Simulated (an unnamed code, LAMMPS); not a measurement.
# Molecular dynamics of glassy CaAl2SiO6 (110 atoms), part 2 of 3

Aim: follow glassy CaAl2SiO6 (110 atoms) for a short time with forces from DFT, then look at structure and electrons in the last frame.

unnamed code; Kohn-Sham DFT, PBEsol, PAW (set soft_2), plane waves.

The cell: 22 Al, 11 Ca, 66 O and 11 Si. The quench rate of 10 K/ps far exceeds what a furnace or splat quench reaches. The starting topology of bonds comes from the classical model. Sampling is at Γ alone, for a cell whose shortest periodic width is 11 Å.

So far. Step 3 (Single point at the start): Neighbours are counted within 2.27 Å (O-Al), 2.83 Å (O-Ca), 1.95 Å (O-Si).

## 4. Dynamics started at 300 K

A Nosé–Hoover thermostat steers the temperature while disturbing the dynamics little. The time step is 1.0 fs.

The input, input.yaml:

```yaml
crystal:
  lattice:
    - [10.97159, 0.0, 0.0]
    - [0.0, 10.97159, 0.0]
    - [0.0, 0.0, 10.97159]
  atoms:
    [... the 110 atom lines of step 3 ...]
kpoints:
  mp_grid: { grid: [1, 1, 1] }
hamiltonian:
  xc: pbesol
scf:
  occupations: { method: gaussian, width: 0.025 }
output:
  forces: true
md:
  timestep: 1.0
  n_steps: 246
  ensemble: nvt_nose_hoover
  temperature: 300
  initial_velocities: maxwell_boltzmann
  seed: 1059
```

Run with:

```bash
$ dft run input.yaml --threads 4 --pin off --max-ram 8192MiB --backend cpu --events-out ev --progress --plain --runs-dir out
```

Numbers of over 12 decimals in the logs are rounded to 6 here.

Output:

```text
Warning: md: disabling space-group detection — thermal motion breaks the input geometry's symmetry, so no spatial operation reduces the k-mesh or symmetrises the density; time reversal is kept, so that k and −k are solved as one point where they differ and the mesh holds both, and exact exchange and, on two spinor components, a DFT+U term hold to it where the run has them: [...]
[...]
Crystal: 110 atoms, lattice volume = 1320.714 Å³
Basis set: ecut = 420 eV, 25725 PW (Γ), exchange–correlation on 150×150×150 points (8 copies of the dense FFT grid, shifted against one another)
Bands: 418, of which v1, the nominal top of the filled ones, is band 308 counted from 1 (307 counted from 0)
Symmetry: 1 space group operations
k-points: 1
[...]
SCF iter   1: F=—  HF=-75270.369802 eV  |F-HF|=—  |Δ(HF+E_count)|=         —  Δρ=1.25e-2  dr2=1.69e0  ethr=1.77e-3  ⟨swp⟩=7.0  Hψ=2012  notcnv=0  defer=78
[...]
SCF iter  10: F=-75269.880946 eV  HF=-75269.880946 eV  |F-HF|=1.85e-8  |Δ(HF+E_count)|=   7.10e-8  Δρ=1.02e-6  dr2=1.80e-8  ethr=1.62e-11  ⟨swp⟩=4.0  Hψ=1070  notcnv=0
SCF 1 converged in 10 iterations: F = -75269.880946 eV  dr2 = 1.80e-8
[...]
md step     0: t =     0.00 fs  T =   300.0 K  F+E_penalty+E_count = -75269.88094565 eV  E_kin = 4.226802 eV  conserved = -75265.65414369 eV  (10 SCF iters)
[... from here on, the SCF cycles and remarks between the steps are left out ...]
md step     1: t =     1.00 fs  T =   312.8 K  F+E_penalty+E_count = -75270.06302984 eV  E_kin = 4.407195 eV  conserved = -75265.65583039 eV  (8 SCF iters)
md step     2: t =     2.00 fs  T =   337.1 K  F+E_penalty+E_count = -75270.40831771 eV  E_kin = 4.749234 eV  conserved = -75265.65903005 eV  (8 SCF iters)
md step     3: t =     3.00 fs  T =   369.3 K  F+E_penalty+E_count = -75270.86611342 eV  E_kin = 5.202897 eV  conserved = -75265.66298161 eV  (8 SCF iters)
md step     4: t =     4.00 fs  T =   405.0 K  F+E_penalty+E_count = -75271.37316054 eV  E_kin = 5.705607 eV  conserved = -75265.66686538 eV  (8 SCF iters)
md step     5: t =     5.00 fs  T =   439.7 K  F+E_penalty+E_count = -75271.86631448 eV  E_kin = 6.194676 eV  conserved = -75265.67003895 eV  (4 SCF iters)
md step     6: t =     6.00 fs  T =   469.7 K  F+E_penalty+E_count = -75272.29274556 eV  E_kin = 6.617423 eV  conserved = -75265.67214657 eV  (4 SCF iters)
md step     7: t =     7.00 fs  T =   492.4 K  F+E_penalty+E_count = -75272.61589915 eV  E_kin = 6.937189 eV  conserved = -75265.67310420 eV  (3 SCF iters)
md step     8: t =     8.00 fs  T =   506.4 K  F+E_penalty+E_count = -75272.81729819 eV  E_kin = 7.135257 eV  conserved = -75265.67301437 eV  (4 SCF iters)
md step     9: t =     9.00 fs  T =   511.7 K  F+E_penalty+E_count = -75272.89526372 eV  E_kin = 7.209671 eV  conserved = -75265.67209520 eV  (3 SCF iters)
md step    10: t =    10.00 fs  T =   509.0 K  F+E_penalty+E_count = -75272.86174024 eV  E_kin = 7.172132 eV  conserved = -75265.67061709 eV  (8 SCF iters)
md step    11: t =    11.00 fs  T =   499.9 K  F+E_penalty+E_count = -75272.73812196 eV  E_kin = 7.043848 eV  conserved = -75265.66886160 eV  (4 SCF iters)
md step    12: t =    12.00 fs  T =   486.3 K  F+E_penalty+E_count = -75272.55074682 eV  E_kin = 6.851039 eV  conserved = -75265.66709097 eV  (4 SCF iters)
md step    13: t =    13.00 fs  T =   469.9 K  F+E_penalty+E_count = -75272.32669028 eV  E_kin = 6.620738 eV  conserved = -75265.66550877 eV  (3 SCF iters)
md step    14: t =    14.00 fs  T =   452.6 K  F+E_penalty+E_count = -75272.09046603 eV  E_kin = 6.377496 eV  conserved = -75265.66423198 eV  (4 SCF iters)
md step    15: t =    15.00 fs  T =   435.9 K  F+E_penalty+E_count = -75271.86205702 eV  E_kin = 6.141396 eV  conserved = -75265.66328907 eV  (4 SCF iters)
md step    16: t =    16.00 fs  T =   420.7 K  F+E_penalty+E_count = -75271.65626557 eV  E_kin = 5.927363 eV  conserved = -75265.66265266 eV  (3 SCF iters)
md step    17: t =    17.00 fs  T =   407.8 K  F+E_penalty+E_count = -75271.48300119 eV  E_kin = 5.745410 eV  conserved = -75265.66227608 eV  (3 SCF iters)
md step    18: t =    18.00 fs  T =   397.6 K  F+E_penalty+E_count = -75271.34795213 eV  E_kin = 5.601291 eV  conserved = -75265.66211911 eV  (3 SCF iters)
md step    19: t =    19.00 fs  T =   390.2 K  F+E_penalty+E_count = -75271.25325177 eV  E_kin = 5.497168 eV  conserved = -75265.66214893 eV  (4 SCF iters)
md step    20: t =    20.00 fs  T =   385.6 K  F+E_penalty+E_count = -75271.19804303 eV  E_kin = 5.432191 eV  conserved = -75265.66233387 eV  (8 SCF iters)
md step    21: t =    21.00 fs  T =   383.5 K  F+E_penalty+E_count = -75271.17905878 eV  E_kin = 5.403093 eV  conserved = -75265.66263282 eV  (4 SCF iters)
md step    22: t =    22.00 fs  T =   383.6 K  F+E_penalty+E_count = -75271.19137659 eV  E_kin = 5.404966 eV  conserved = -75265.66298581 eV  (4 SCF iters)
md step    23: t =    23.00 fs  T =   385.6 K  F+E_penalty+E_count = -75271.22937310 eV  E_kin = 5.432196 eV  conserved = -75265.66333029 eV  (3 SCF iters)
[...]
md step   239: t =   239.00 fs  T =   342.4 K  F+E_penalty+E_count = -75273.99947009 eV  E_kin = 4.823584 eV  conserved = -75265.67157177 eV  (3 SCF iters)
md step   240: t =   240.00 fs  T =   342.6 K  F+E_penalty+E_count = -75274.01549105 eV  E_kin = 4.826464 eV  conserved = -75265.67173543 eV  (8 SCF iters)
md step   241: t =   241.00 fs  T =   341.3 K  F+E_penalty+E_count = -75274.01028344 eV  E_kin = 4.808230 eV  conserved = -75265.67180544 eV  (4 SCF iters)
md step   242: t =   242.00 fs  T =   338.4 K  F+E_penalty+E_count = -75273.98293274 eV  E_kin = 4.768036 eV  conserved = -75265.67177371 eV  (4 SCF iters)
md step   243: t =   243.00 fs  T =   334.1 K  F+E_penalty+E_count = -75273.93421148 eV  E_kin = 4.706720 eV  conserved = -75265.67163981 eV  (4 SCF iters)
md step   244: t =   244.00 fs  T =   328.4 K  F+E_penalty+E_count = -75273.86662123 eV  E_kin = 4.626844 eV  conserved = -75265.67140970 eV  (3 SCF iters)
md step   245: t =   245.00 fs  T =   321.7 K  F+E_penalty+E_count = -75273.78431954 eV  E_kin = 4.532618 eV  conserved = -75265.67109053 eV  (4 SCF iters)
md step   246: t =   246.00 fs  T =   314.4 K  F+E_penalty+E_count = -75273.69294673 eV  E_kin = 4.429715 eV  conserved = -75265.67069750 eV  (8 SCF iters)
SCF converged after 8 iterations
Free energy (F): -75273.692947 eV
[...]
Internal energy: -75273.692947 eV  (E = F + TS)
E sigma→0 (E₀):  -75273.692947 eV
Fermi energy:    7.100868 eV
[...]
--- Forces (eV/Å), atoms counted from 1 ---
  atom   1  Al    -2.29040859    -0.54565998    -1.27156360
  atom   2  Al    -0.42311046     0.44748150     0.26237131
  atom   3  Al    -0.32425231     0.76939197     0.13163982
  atom   4  Al    -0.67929136    -1.15194106    -0.34163986
  atom   5  Al    -0.46260540    -0.01795577    -0.58603031
  atom   6  Al    -0.09426272     0.46417934    -0.32861398
  atom   7  Al     0.89366639     0.53553024     0.44734763
  atom   8  Al    -0.35977240    -0.44218893     1.79549788
  atom   9  Al    -0.63507012    -1.38491995    -0.23828209
  atom  10  Al     0.39880830     1.06314042    -0.17817015
  atom  11  Al    -2.65485613    -1.20893019    -0.31012315
  atom  12  Al    -1.13687944    -1.75201099    -1.00976980
  atom  13  Al    -0.45803739     0.26614438    -0.45464522
  atom  14  Al    -0.69938334     0.87960448    -0.60481862
[...]
atom 109  Si    -0.01790285    -1.41545753     1.18959800
  atom 110  Si    -0.85398279     0.41369897     1.23927801
  max |Σ_I F_I| component: 4.42e-5 eV/Å
--- MD trajectory: 246 steps, t = 0.0 → 246.0 fs ---
  final state: T = 314.4 K   F+E_penalty+E_count = -75273.69294673 eV   E_kin = 4.429715 eV
  conserved energy: peak-to-peak 1.896e-2 eV (1.724e-4 eV/atom) over 246.0 fs
```

Wall time 33 min (4 threads of Arm Neoverse V1, shared host); peak memory 1.9 GiB; 2.2 h of CPU time.

The program notes that it switched symmetry off.

The trajectory, sampled:

```
time (fs)  T (K)  potential (meV/atom)  conserved (meV/atom)
      0.0    300                   0.0                  0.00
     16.0    421                 -16.1                 -0.08
     33.0    434                 -19.7                 -0.12
     49.0    462                 -26.1                 -0.14
     66.0    438                 -26.4                 -0.13
     82.0    429                 -28.2                 -0.14
     98.0    367                 -22.4                 -0.13
    115.0    418                 -30.8                 -0.14
    131.0    362                 -25.8                 -0.11
    148.0    344                 -25.8                 -0.12
    164.0    351                 -28.6                 -0.12
    180.0    336                 -29.0                 -0.11
    197.0    346                 -32.6                 -0.13
    213.0    328                 -32.4                 -0.13
    230.0    317                 -33.1                 -0.14
    246.0    314                 -34.7                 -0.15
```

Mean square displacement from the first frame to the last: Al 0.036 Å², Ca 0.12 Å², O 0.069 Å², Si 0.041 Å².

Mean square displacement against time lag:

```
time lag (fs)  Al (Å²)  Ca (Å²)   O (Å²)  Si (Å²)
          1.0   3.3e-5   2.0e-5   6.0e-5   3.8e-5
          6.0  0.00116   7.3e-4  0.00210  0.00132
         11.0  0.00363  0.00243  0.00645  0.00397
         21.0   0.0103  0.00845   0.0175  0.00979
         26.0   0.0134   0.0125   0.0226   0.0119
         31.0   0.0160   0.0171   0.0272   0.0136
         36.0   0.0181   0.0219   0.0315   0.0152
         41.0   0.0198   0.0270   0.0357   0.0171
         51.0   0.0229   0.0370   0.0431   0.0210
         56.0   0.0244   0.0418   0.0458   0.0225
         62.0   0.0262   0.0473   0.0485   0.0241
         67.0   0.0274   0.0514   0.0504   0.0256
         72.0   0.0284   0.0552   0.0523   0.0274
         82.0   0.0300   0.0614   0.0560   0.0314
         87.0   0.0305   0.0640   0.0575   0.0330
         92.0   0.0310   0.0662   0.0588   0.0342
         97.0   0.0315   0.0681   0.0600   0.0349
        102.0   0.0320   0.0698   0.0611   0.0355
        112.0   0.0333   0.0729   0.0634   0.0366
        117.0   0.0340   0.0744   0.0645   0.0373
        123.0   0.0348   0.0761   0.0656   0.0379
```

Over the second half of 246 fs the temperature averages 352 K with swings of 20 K r.m.s. The conserved energy stays within 0.17 meV/atom, peak to peak. From first frame to last Ca has the largest mean square displacement, 0.12 Å² at the end; the farthest move is 0.88 Å. The mean temperature of 352 K lies well off the 300 K of the input, so the thermostat hasn't yet brought the run to equilibrium. The count of bonds goes from 219 in the first frame to 221 in the last, by one set of cutoffs: 3 pairs passed out of them and 5 came within. The run spans 0.25 ps, too short for its means to be equilibrium values.

## 5. Distances and neighbours late in the run

The g(r) is a mean over the second half; what follows it is taken at the last frame.

Bonds before and after, by the cutoffs listed below:

```
pair  bonds before  bonds after  mean before (Å)  mean after (Å)  spread before (Å)  spread after (Å)
O-Al            94           95            1.809           1.813              0.144             0.108
O-Ca            80           81            2.546           2.507              0.247             0.243
O-Si            45           45            1.631           1.659              0.097             0.066
```

Density 3.02 g/cm³, 12.01 Å³ an atom.

Mean of 14 frames. Pair distribution functions g(r), in bins of 0.2 Å:

```
r (Å)  total   O-O  O-Al  O-Ca  O-Si  Al-Al  Al-Ca
 1.50   0.24  0.00  0.00  0.00  2.03   0.00   0.00
 1.70   2.59  0.00  6.00  0.00  9.56   0.00   0.00
 1.90   1.02  0.00  4.09  0.00  0.35   0.00   0.00
 2.10   0.14  0.01  0.31  0.48  0.01   0.00   0.00
 2.30   0.58  0.10  0.11  4.28  0.00   0.00   0.00
 2.50   0.81  1.22  0.09  2.89  0.00   0.02   0.00
 2.70   1.25  2.91  0.10  0.98  0.01   0.90   0.10
 2.90   1.12  2.15  0.14  0.52  0.16   1.31   1.64
 3.10   1.18  1.46  0.48  0.29  0.46   2.53   2.74
 3.30   0.97  0.83  0.69  0.34  0.93   2.68   2.46
 3.50   1.02  0.81  1.20  0.58  1.33   0.79   1.79
 3.70   0.90  0.60  1.18  0.67  1.38   0.25   1.17
 3.90   0.98  0.60  1.37  0.97  1.42   0.48   1.50
 4.10   1.10  0.65  1.63  1.20  1.85   0.60   0.61
 4.30   1.06  0.66  1.52  1.25  1.51   0.53   0.52
 4.50   1.06  0.97  1.34  1.08  1.09   0.88   0.54
 4.70   1.01  1.16  0.88  1.25  0.84   1.19   0.54
 4.90   0.95  1.23  0.65  1.38  0.59   0.72   0.47
 5.10   1.02  1.29  0.70  1.17  0.68   0.99   0.96
 5.30   1.02  1.27  0.81  0.77  0.70   1.17   1.12
```

Bonds by pair of elements; cutoffs follow the first minimum of g(r), held within bounds set by covalent radii, and pairs that aren't listed don't count as bonded:

```
pair A-B  cutoff (Å)  bonds  mean length (Å)  spread (Å)  shortest (Å)  B about A  A about B
    O-Al        2.43     95             1.81       0.108          1.63       1.44       4.32
    O-Ca        3.18     81             2.51       0.243          2.15       1.23       7.36
    O-Si        2.16     45             1.66       0.066          1.57      0.682       4.09
```

How many atoms have how many bonded neighbours:

```
element  mean  2   3   4  5  6  7  8  10
     Al  4.32  0   0  16  5  1  0  0   0
     Ca  7.36  0   0   0  0  3  3  4   1
      O  3.35  6  33  25  2  0  0  0   0
     Si  4.09  0   0  10  1  0  0  0   0
```

Bond angles (no mean is given where the spread exceeds 20°):

```
  angle  count  mean (°)  spread (°)
 O-Al-O    161       108        19.3
Al-O-Ca    101       104        19.8
 O-Si-O     70       109        11.1
Ca-O-Si     45         -           -
```

Oxygen atoms by the number of network formers (Si, P, Ge, B, Al, As, Ga) bound to them:

```
network formers bound to O  O atoms  per cent
                         0        0         0
                         1        6       9.1
                         2       46      69.7
                         3       14      21.2
```

Network units: each former by its oxygen neighbours and how many of them bridge to another former:

```
former  O neighbours  bridging O  atoms
    Si             4           3      2
    Si             4           4      8
    Si             5           4      1
    Al             4           3      3
    Al             4           4     13
    Al             5           5      5
    Al             6           6      1
```

Bond length by coordination (bonds to H left out):

```
element  coordination  atoms  mean bond length (Å)
     Al             4     16                  1.78
     Al             5      5                  1.86
     Al             6      1                  2.02
     Ca             6      3                  2.45
     Ca             7      3                  2.42
     Ca             8      4                  2.55
     Ca            10      1                  2.67
      O             2      6                  1.67
      O             3     33                  1.94
      O             4     25                  2.13
      O             5      2                  2.42
     Si             4     10                  1.65
     Si             5      1                  1.76
```

Rings of the network by King's shortest-path rule, up to 12 atoms, one path for each pair of neighbours; H, halogens, alkali and alkaline-earth atoms are left out, and the last column divides by all other atoms, bonded or not:

```
ring size (atoms)  rings  per network atom
                4      7             0.071
                6     10             0.101
                8     19             0.192
               10     29             0.293
               12     17             0.172
```

First main peaks of g(r), for some of the pairs, lie near 2.7 Å (O-O), 1.8 Å (O-Al), 2.4 Å (O-Ca), 1.6 Å (O-Si) and 3.2 Å (Al-Al). With the cutoffs above, 73 % of Al atoms have 4, 36 % of Ca atoms have 8, 50 % of O atoms have 3 and 91 % of Si atoms have 4 bonded neighbours. 70 % of the oxygens bridge two formers (Si and Al) and 9 % are non-bridging; 21 % join three. The commonest Al unit has 4 oxygens, 4 of them shared with other formers (13 of 22 atoms). Rings of 10 atoms are the most common (35 % of those counted); sizes run from 4 to 12, where the search stops.

(Continued in part 3 of 3.)

[Logs are printed without paths, hosts, clocks, repeated set-up lines and the standing remarks that a program may print on its own settings, such as how far it seeks lower states.]

[Hosts, paths, dates, database ids (printed as entryN), source tags and the programs' standing remarks are cut or masked in the printed files.]
